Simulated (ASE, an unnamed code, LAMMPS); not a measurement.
# LiCl/NaCl superlattice along [001] (432 atoms): a short ab initio trajectory, part 2 of 2

Wanted: a short trajectory of LiCl/NaCl superlattice along [001] (432 atoms) with its pair distributions.

unnamed code; Kohn-Sham DFT, PBE, PAW (set soft_2), plane waves.

The cell: 144 Li, 216 Cl and 72 Na. The host structure and its lattice constant were typed by rule, without a check against the phase diagram. Only the Γ point is sampled, in a cell whose shortest periodic width is 15 Å.

So far. Step 3 (Dynamics started at 600 K): Over the second half of 113 fs the temperature averages 301 K, rising from about 274 to 322 K (means over the first and last quarter of that half). The conserved energy stays within 0.011 meV/atom, peak to peak. The mean temperature of 301 K lies well off the 600 K of the input: without a thermostat, part of the starting kinetic energy flows into potential energy (about half from a start near a minimum).

## (4) Distances and neighbours late in the run

The g(r) is a mean over the second half; what follows it is taken at the last frame.

Density 1.93 g/cm³, 20.51 Å³ an atom.

Mean of 16 frames. Pair distribution functions g(r), in bins of 0.2 Å:

```
r (Å)  total  Cl-Cl  Cl-Li  Cl-Na  Li-Li  Li-Na  Na-Na
 2.10   0.11   0.00   0.34   0.00   0.00   0.00   0.00
 2.30   1.24   0.00   3.71   0.01   0.00   0.00   0.00
 2.50   1.48   0.00   4.15   0.58   0.00   0.00   0.00
 2.70   1.67   0.00   2.10   5.79   0.01   0.00   0.00
 2.90   1.15   0.00   1.19   4.42   0.18   0.00   0.00
 3.10   0.59   0.01   0.83   1.17   0.98   0.00   0.00
 3.30   0.66   0.33   0.77   0.27   2.21   0.24   0.11
 3.50   1.04   1.75   0.39   0.06   3.15   0.77   0.92
 3.70   1.59   3.54   0.25   0.01   2.96   1.53   4.63
 3.90   1.71   3.65   0.30   0.00   2.58   1.53   8.86
 4.10   1.26   2.34   0.42   0.01   1.87   1.11   7.12
 4.30   0.90   1.18   0.80   0.18   1.50   0.67   2.40
 4.50   0.76   0.32   1.17   0.69   1.12   0.31   0.69
 4.70   0.80   0.25   1.25   1.31   0.72   0.14   0.12
 4.90   0.81   0.31   1.11   1.54   0.70   0.27   0.00
 5.10   0.68   0.31   0.81   1.27   0.61   0.44   0.11
 5.30   0.56   0.35   0.85   0.46   0.44   0.40   0.79
 5.50   0.80   0.73   1.17   0.35   0.65   0.30   2.15
 5.70   1.03   0.75   1.65   0.65   0.94   0.30   1.81
 5.90   1.13   0.59   1.73   1.43   1.07   0.23   0.92
 6.10   1.34   0.68   1.56   2.63   1.33   0.47   0.30
 6.30   1.46   1.00   1.47   2.66   1.45   0.94   0.42
 6.50   1.40   1.48   1.14   1.69   1.46   1.64   0.76
 6.70   1.28   2.01   0.76   0.65   1.39   1.83   1.92
 6.90   1.00   1.89   0.40   0.13   1.18   1.48   2.63
 7.10   0.74   1.35   0.24   0.03   1.24   1.14   1.81
 7.30   0.57   0.85   0.30   0.07   1.06   1.02   0.69
 7.50   0.60   0.74   0.51   0.15   0.92   0.98   0.22
```

Bonds by pair of elements; cutoffs follow the first minimum of g(r), held within bounds set by covalent radii, and pairs that aren't listed don't count as bonded:

```csv
pair A-B,cutoff (Å),bonds,mean length (Å),spread (Å),shortest (Å),B about A,A about B
Cl-Li,3.33,764,2.63,0.293,2.10,3.54,5.31
Cl-Na,3.67,432,2.85,0.17,2.41,2,6
```

How many atoms have how many bonded neighbours:

```csv
element,mean,3,4,5,6
Cl,5.54,0,17,66,133
Li,5.31,1,23,51,69
Na,6,0,0,0,72
```

Bond angles, per cent of each kind in bins of 5°:

```
angle (°)  Cl-Li-Cl  Li-Cl-Li  Cl-Na-Cl  Na-Cl-Na  Li-Cl-Na
    55–60       0.0       0.1       0.0       0.0       0.0
    60–65       0.0       0.1       0.0       0.0       0.0
    65–70       0.2       0.4       0.0       0.0       0.0
    70–75       0.9       2.1       0.8       0.6       0.8
    75–80       5.2       6.6       4.2       4.0       3.4
    80–85      12.6      12.5      12.2      12.8      13.9
    85–90      17.9      16.3      23.6      30.0      18.7
    90–95      15.4      16.5      23.4      22.4      18.5
   95–100      13.2      11.6      11.2       8.5      10.8
  100–105       7.8       7.4       3.6       1.2       6.5
  105–110       4.0       4.0       0.9       0.6       3.4
  110–115       1.7       2.2       0.0       0.0       1.4
  115–120       0.8       0.8       0.0       0.0       0.9
  120–125       0.4       0.4       0.0       0.0       0.0
  125–130       0.2       0.0       0.0       0.0       0.0
  130–135       0.4       0.1       0.0       0.0       0.0
  135–140       0.2       0.1       0.0       0.0       0.0
  140–145       0.4       0.1       0.0       0.0       0.6
  145–150       1.3       0.3       0.0       0.0       0.6
  150–155       2.0       1.4       0.0       0.0       1.1
  155–160       2.5       2.3       1.0       0.7       1.8
  160–165       2.7       2.9       2.0       2.2       2.8
  165–170       4.7       4.2       5.5       4.9       6.3
  170–175       4.2       5.3       8.2       8.1       5.6
  175–180       1.4       2.2       3.2       4.2       2.8
```

Bond angles (no mean is given where the spread exceeds 20°):

```csv
angle,count,mean (°),spread (°)
Cl-Li-Cl,1686,-,-
Li-Cl-Li,1390,-,-
Cl-Na-Cl,1080,-,-
Na-Cl-Na,720,-,-
Li-Cl-Na,647,-,-
```

Bond length by coordination (bonds to H left out):

| element | coordination | atoms | mean bond length (Å) |
| --- | --- | --- | --- |
| Cl | 4 | 17 | 2.48 |
| Cl | 5 | 66 | 2.62 |
| Cl | 6 | 133 | 2.76 |
| Li | 3 | 1 | 2.27 |
| Li | 4 | 23 | 2.44 |
| Li | 5 | 51 | 2.60 |
| Li | 6 | 69 | 2.69 |

First main peaks of g(r), for some of the pairs, lie near 2.47 Å (Cl-Li), 2.79 Å (Cl-Na), 3.58 Å (Li-Li) and 3.98 Å (Na-Na). Counting bonds as in the table, 62 % of Cl atoms have 6, 48 % of Li atoms have 6 and all Na atoms have 6 bonded neighbours.

## (5) Single point at the last frame

The last frame is solved again with fuller output, to read the electronic structure of a thermally displaced geometry.

File input.yaml:

```yaml
crystal:
  lattice:
    - [23.92849, 0.0, 0.0]
    - [0.0, 23.92849, 0.0]
    - [0.0, 0.0, 15.47183]
  atoms:
    - { symbol: Li, position: [0.01178, 0.98117, 0.99112] }
    - { symbol: Cl, position: [0.08279, 0.90852, 0.0205] }
    - { symbol: Li, position: [0.15097, 0.02478, 0.98926] }
    - { symbol: Cl, position: [0.25053, 0.89996, 0.9906] }
    - { symbol: Li, position: [0.3018, 0.98184, 0.99172] }
    - { symbol: Cl, position: [0.43016, 0.89595, 0.00993] }
    - { symbol: Li, position: [0.50811, 0.02086, 0.00776] }
    - { symbol: Cl, position: [0.59053, 0.90214, 0.99657] }
    - { symbol: Li, position: [0.68566, 0.00594, 0.9909] }
    - { symbol: Cl, position: [0.76685, 0.92097, 0.98449] }
    - { symbol: Li, position: [0.82992, 0.98888, 0.99838] }
    - { symbol: Cl, position: [0.9195, 0.91862, 0.0031] }
    - { symbol: Li, position: [0.98948, 0.17301, 0.00499] }
    - { symbol: Cl, position: [0.07314, 0.08354, 0.99647] }
    - { symbol: Li, position: [0.16189, 0.21733, 0.00175] }
    - { symbol: Cl, position: [0.25817, 0.07348, 0.0031] }
    - { symbol: Li, position: [0.34106, 0.11402, 0.02005] }
    - { symbol: Cl, position: [0.4284, 0.07931, 0.00424] }
    - { symbol: Li, position: [0.49765, 0.15812, 0.98558] }
    - { symbol: Cl, position: [0.58589, 0.08353, 0.00151] }
    - { symbol: Li, position: [0.63824, 0.17903, 0.0036] }
    - { symbol: Cl, position: [0.75732, 0.07019, 0.99523] }
    - { symbol: Li, position: [0.83696, 0.16535, 0.99995] }
    - { symbol: Cl, position: [0.90051, 0.09462, 0.02024] }
    - { symbol: Li, position: [0.0806, 0.08179, 0.15339] }
    - { symbol: Cl, position: [0.16809, 0.02374, 0.14964] }
    - { symbol: Li, position: [0.2572, 0.06077, 0.15088] }
    - { symbol: Cl, position: [0.33471, 0.99947, 0.13979] }
    - { symbol: Li, position: [0.43912, 0.07965, 0.14461] }
    - { symbol: Cl, position: [0.50587, 0.0034, 0.16117] }
    - { symbol: Li, position: [0.57706, 0.08223, 0.17193] }
    - { symbol: Cl, position: [0.66121, 0.00661, 0.14138] }
    [... 394 atom lines left out ...]
    - { symbol: Na, position: [0.5852, 0.92249, 0.82724] }
    - { symbol: Cl, position: [0.67198, 0.83732, 0.81226] }
    - { symbol: Na, position: [0.74771, 0.92069, 0.82673] }
    - { symbol: Cl, position: [0.83632, 0.83288, 0.82418] }
    - { symbol: Na, position: [0.91203, 0.91049, 0.81117] }
    - { symbol: Cl, position: [0.00519, 0.83056, 0.84074] }
kpoints:
  mp_grid: { grid: [1, 1, 1] }
hamiltonian:
  xc: pbe
scf:
  occupations: { method: fixed }
output:
  forces: true
  stress: true
  populations: true
  dos:
    method: { smearing: { sigma: 0.1 } }
    de: 0.1
    projected: { site_lists: { Cl: [Cl], Li: [Li], Na: [Na] } }
  eigenvalues: true
  write_density: true
  write_potential: true
  volumetric_format: npy
  elf: true
```

The run is started by

```
$ dft run input.yaml --threads 32 --pin off --max-ram 143360MiB --backend cuda --events-out ev --progress --plain --runs-dir out
```

Numbers of over 12 decimals in the logs are rounded to 6 here.

Log:

```text
[...]
GPU FFT provider: cuFFT
GPU libraries: cuBLAS 13.8.1, cuFFT 12.4.0, cuSOLVER 12.3.2
[...]
Crystal: 432 atoms, lattice volume = 8858.746 Å³
Basis set: ecut = 420 eV, 173199 PW (Γ), exchange–correlation on 320×320×216 points (8 copies of the dense FFT grid, shifted against one another)
Bands: 1728, of which v1, the nominal top of the filled ones, is band 1296 counted from 1 (1295 counted from 0)
Symmetry: 1 space group operations
[...]
k-points: 1
[...]
GPU buffer pool allocated for 2764800 grid points (all kernels)
[...]
SCF iter   1: F=—  HF=-370427.126983 eV  |F-HF|=—  |Δ(HF+E_count)|=         —  Δρ=5.44e-4  dr2=1.13e-1  ethr=1.77e-3  ⟨swp⟩=5.0  Hψ=5594  notcnv=0  defer=430
[...]
SCF iter   8: F=-370426.970865 eV  HF=-370426.970865 eV  |F-HF|=5.24e-9  |Δ(HF+E_count)|=   5.80e-7  Δρ=6.11e-7  dr2=2.26e-8  ethr=3.86e-12  ⟨swp⟩=23.0  Hψ=15306  notcnv=0
SCF 1 converged in 8 iterations: F = -370426.970865 eV  dr2 = 2.26e-8
[...]
SCF converged after 8 iterations
Free energy (F): -370426.970865 eV
[...]
Internal energy: -370426.970865 eV  (E = F + TS)
E sigma→0 (E₀):  -370426.970865 eV
Fermi energy:    1.326180 eV
[...]
--- Forces (eV/Å), atoms counted from 1 ---
[... 432 lines of forces left out ...]
  max |Σ_I F_I| component: 1.57e-4 eV/Å
--- Stress (GPa, compression-positive) ---
        0.298345      -0.008364       0.114050
       -0.008364       0.311381      -0.049641
        0.114050      -0.049641       0.929988
  P = ⅓ Tr σ = 0.5132 GPa (5.132 kbar)
--- Band table (eV) ---
[... left out ...]
--- Löwdin populations: 432 sites ---
  site symbol       q [e]
[... 432 lines, one an atom, left out ...]
  spilling = 0.004367 (of n_electrons = 2592.000000)
```

It took 9 s on 1 × NVIDIA GB200 with 32 threads of Arm Neoverse V2, shared host; peak memory 3.4 GiB; 31 s of CPU time.

That memory is the host's; the program planned up to 33.8 GiB on the GPU.

Read from the output:

```yaml
free_energy: -370426.9709 eV
free_energy_per_atom: -857.4698 eV/atom
scf_cycles: 8
pressure: 0.5132 GPa
r_m_s_force_component: 0.2584 eV/Å
longest_force: 1.17 eV/Å
fermi_energy: 1.326 eV
spacing_of_highest_filled_and_lowest_empty_level: 4.501 eV
spilling_of_the_projection: 0.004367
```

Neighbours are counted within 3.33 Å (Cl-Li), 3.67 Å (Cl-Na), the cutoffs taken from the dynamics.

Length of the force by element and coordination:

| element | coordination | atoms | mean length of the force (eV/Å) | spread | least | most |
| --- | --- | --- | --- | --- | --- | --- |
| Cl | all | 216 | 0.429 | 0.210 | 0.0471 | 1.17 |
| Cl | 4 | 17 | 0.441 | 0.183 | 0.207 | 0.996 |
| Cl | 5 | 66 | 0.468 | 0.207 | 0.110 | 0.960 |
| Cl | 6 | 133 | 0.409 | 0.212 | 0.0471 | 1.17 |
| Li | all | 144 | 0.374 | 0.17 | 0.035 | 0.874 |
| Li | 3 | 1 | 0.872 | 0 | 0.872 | 0.872 |
| Li | 4 | 23 | 0.428 | 0.161 | 0.167 | 0.866 |
| Li | 5 | 51 | 0.374 | 0.177 | 0.035 | 0.707 |
| Li | 6 | 69 | 0.349 | 0.153 | 0.0996 | 0.874 |
| Na | all | 72 | 0.371 | 0.201 | 0.0575 | 1.09 |

Löwdin charges by element and coordination (they lack the spilled electrons, 0.026 e an atom on average):

```
element  coordination  atoms  mean charge (e)  spread   least    most
     Cl           all    216           -0.646  0.0106  -0.669  -0.623
     Cl             4     17           -0.649  0.0053  -0.657  -0.638
     Cl             5     66           -0.644  0.0085  -0.669  -0.628
     Cl             6    133           -0.647  0.0118  -0.666  -0.623
     Li           all    144            0.696  0.0065   0.681   0.717
     Li             3      1            0.711       0   0.711   0.711
     Li             4     23            0.702  0.0061   0.692   0.717
     Li             5     51            0.697  0.0053   0.688   0.713
     Li             6     69            0.693  0.0053   0.681   0.703
     Na           all     72            0.704  0.0038   0.696   0.716
```

By region:

```
region  atoms  mean length of the force (eV/Å)
  LiCl    288                            0.419
  NaCl    144                            0.366
```

States in the cell by windows of 1 eV, zero at the Fermi level; some projections on atomic orbitals stand beside the total:

```
from (eV)  to (eV)  total   Cl p
      -10       -4    0.0    0.0
       -4       -3   18.1   16.5
       -3       -2  387.4  355.5
       -2       -1  559.7  542.7
       -1        0  328.9  324.6
        0        1    2.0    2.0
        1        4    0.0    0.0
        4        5    5.1    0.3
```

With fixed occupations the program's Fermi level is the highest filled level; weight inside the gap is the broadening of levels at its edges.

Between -26 and -10 eV lie 864 more states.

The stored curve holds about 2160 of the 2592 electrons; the rest, give or take the few that broadening carries across the Fermi level, lie in deeper levels below its range.

Not all projections were asked for or kept, so they needn't add up to the total.

The levels nearest the highest filled one (over half full), pooled over k-points and spins:

| level less the highest filled one (eV) | occupation |
| --- | --- |
| -0.211 | 2 |
| -0.181 | 2 |
| -0.170 | 2 |
| -0.0893 | 2 |
| -0.0205 | 2 |
| 0 | 2 |
| 4.50 | 0 |
| 4.88 | 0 |
| 5.01 | 0 |
| 5.09 | 0 |
| 5.10 | 0 |
| 5.35 | 0 |

Planar average of the electrostatic potential energy along the normal, with the Fermi level as zero, after a running mean with a triangular window 4 Å wide at its base:

| height (Å) | potential energy (eV) |
| --- | --- |
| 0.0 | 0.66 |
| 0.4 | 0.65 |
| 0.9 | 0.72 |
| 1.3 | 0.74 |
| 1.7 | 0.71 |
| 2.1 | 0.64 |
| 2.6 | 0.61 |
| 3.0 | 0.64 |
| 3.4 | 0.66 |
| 4.0 | 0.63 |
| 4.4 | 0.62 |
| 4.9 | 0.66 |
| 5.3 | 0.73 |
| 5.7 | 0.77 |
| 6.2 | 0.74 |
| 6.6 | 0.67 |
| 7.0 | 0.67 |
| 7.4 | 0.83 |
| 7.9 | 0.96 |
| 8.3 | 0.86 |
| 8.7 | 0.55 |
| 9.2 | 0.10 |
| 9.6 | -0.28 |
| 10.0 | -0.18 |
| 10.5 | 0.33 |
| 10.9 | 0.75 |
| 11.3 | 0.83 |
| 11.9 | 0.45 |
| 12.3 | -0.09 |
| 12.7 | -0.33 |
| 13.2 | -0.03 |
| 13.6 | 0.46 |
| 14.0 | 0.82 |
| 14.5 | 0.99 |
| 14.9 | 0.91 |
| 15.3 | 0.70 |

Mean Löwdin charges: Cl -0.65, Li +0.70, Na +0.70 e (they miss 0.44 % of the electrons, so they add up to more than the cell's charge).

Local excerpt of 13 atoms (numbers count through the whole input) about Cl222, which has 4 bonded neighbours where the commonest count for Cl is 6; x, y, z are measured from there.

| atom | x | y | z | distance (Å) | bonds | Löwdin charge (e) | Fx | Fy | Fz (eV/Å) |
| --- | --- | --- | --- | --- | --- | --- | --- | --- | --- |
| Cl222 | 0.00 | 0.00 | 0.00 | 0.00 | 4 | -0.65 | 0.11 | -0.01 | -0.28 |
| Li149 | -1.64 | -1.86 | -0.04 | 2.48 | 6 | 0.69 | 0.16 | 0.18 | 0.30 |
| Li221 | -1.50 | 2.03 | 0.21 | 2.53 | 6 | 0.68 | 0.07 | -0.05 | -0.30 |
| Li139 | 0.28 | -0.55 | -2.47 | 2.54 | 4 | 0.70 | -0.19 | 0.39 | 0.31 |
| Na235 | 0.43 | -0.15 | 2.69 | 2.72 | 6 | 0.70 | -0.28 | -0.01 | -0.11 |
| Cl220 | -3.42 | -0.07 | -0.11 | 3.42 | 6 | -0.63 | -0.47 | 0.04 | -0.29 |
| Cl138 | -1.69 | -1.87 | -2.44 | 3.51 | 6 | -0.64 | -0.14 | -0.32 | 0.01 |
| Cl306 | -1.53 | 1.98 | 2.50 | 3.54 | 6 | -0.66 | -0.17 | -0.03 | 0.80 |
| Li223 | 2.82 | 2.14 | 0.33 | 3.55 | 4 | 0.70 | -0.03 | -0.07 | -0.39 |
| Cl140 | 2.06 | -1.92 | -2.22 | 3.58 | 5 | -0.63 | 0.37 | -0.04 | 0.04 |
| Cl212 | 2.29 | 2.09 | -1.97 | 3.67 | 5 | -0.64 | 0.00 | 0.17 | -0.35 |
| Li151 | 3.19 | -1.82 | -0.04 | 3.68 | 4 | 0.71 | -0.37 | -0.14 | 0.00 |
| Cl234 | -1.61 | -2.13 | 2.53 | 3.68 | 6 | -0.66 | -0.02 | -0.17 | 0.15 |

The column of bonds counts only the pairs Cl-Li within 3.33 Å, Cl-Na within 3.67 Å; other neighbours, such as metal atoms beside each other in a compound, aren't counted, and periodic images can show an atom twice.

## (6) What came out

* mean temperature, second half: 300.7 K
* temperature swing, second half: 19.52 K
* slope of the conserved energy against time, by least squares: 0.0035 meV/atom/ps
* free energy per atom: -857.4698 eV/atom
* density: 1.933 g/cm³
* pressure: 0.5132 GPa
* r.m.s. force component: 0.2584 eV/Å
* gap (highest filled to lowest empty level): 4.501 eV
* wall time of the 2 DFT runs: 3.7 min

Over the second half of 113 fs the temperature averages 301 K, rising from about 274 to 322 K (means over the first and last quarter of that half). The conserved energy stays within 0.011 meV/atom, peak to peak. The mean temperature of 301 K lies well off the 600 K of the input: without a thermostat, part of the starting kinetic energy flows into potential energy (about half from a start near a minimum). The count of bonds goes from 1296 in the first frame to 1196 in the last, by one set of cutoffs: 101 pairs passed out of them and 1 came within. The run spans 0.11 ps, too short for its means to be equilibrium values. Counting bonds as in the table, 62 % of Cl atoms have 6, 48 % of Li atoms have 6 and all Na atoms have 6 bonded neighbours. Between filled and empty levels lie 4.50 eV at Γ alone; the mesh holds the band edges only if they fold onto it, so the gap at this level can be narrower or closed, while semilocal functionals tend to narrow gaps against experiment.

Caveats: The pressure of a single frame lacks the kinetic term, about 0.20 GPa here.

[Logs are printed without paths, hosts, clocks, repeated set-up lines and the standing remarks that a program may print on its own settings, such as how far it seeks lower states.]

[Hosts, paths, dates, database ids (printed as entryN), source tags and the programs' standing remarks are cut or masked in the printed files.]
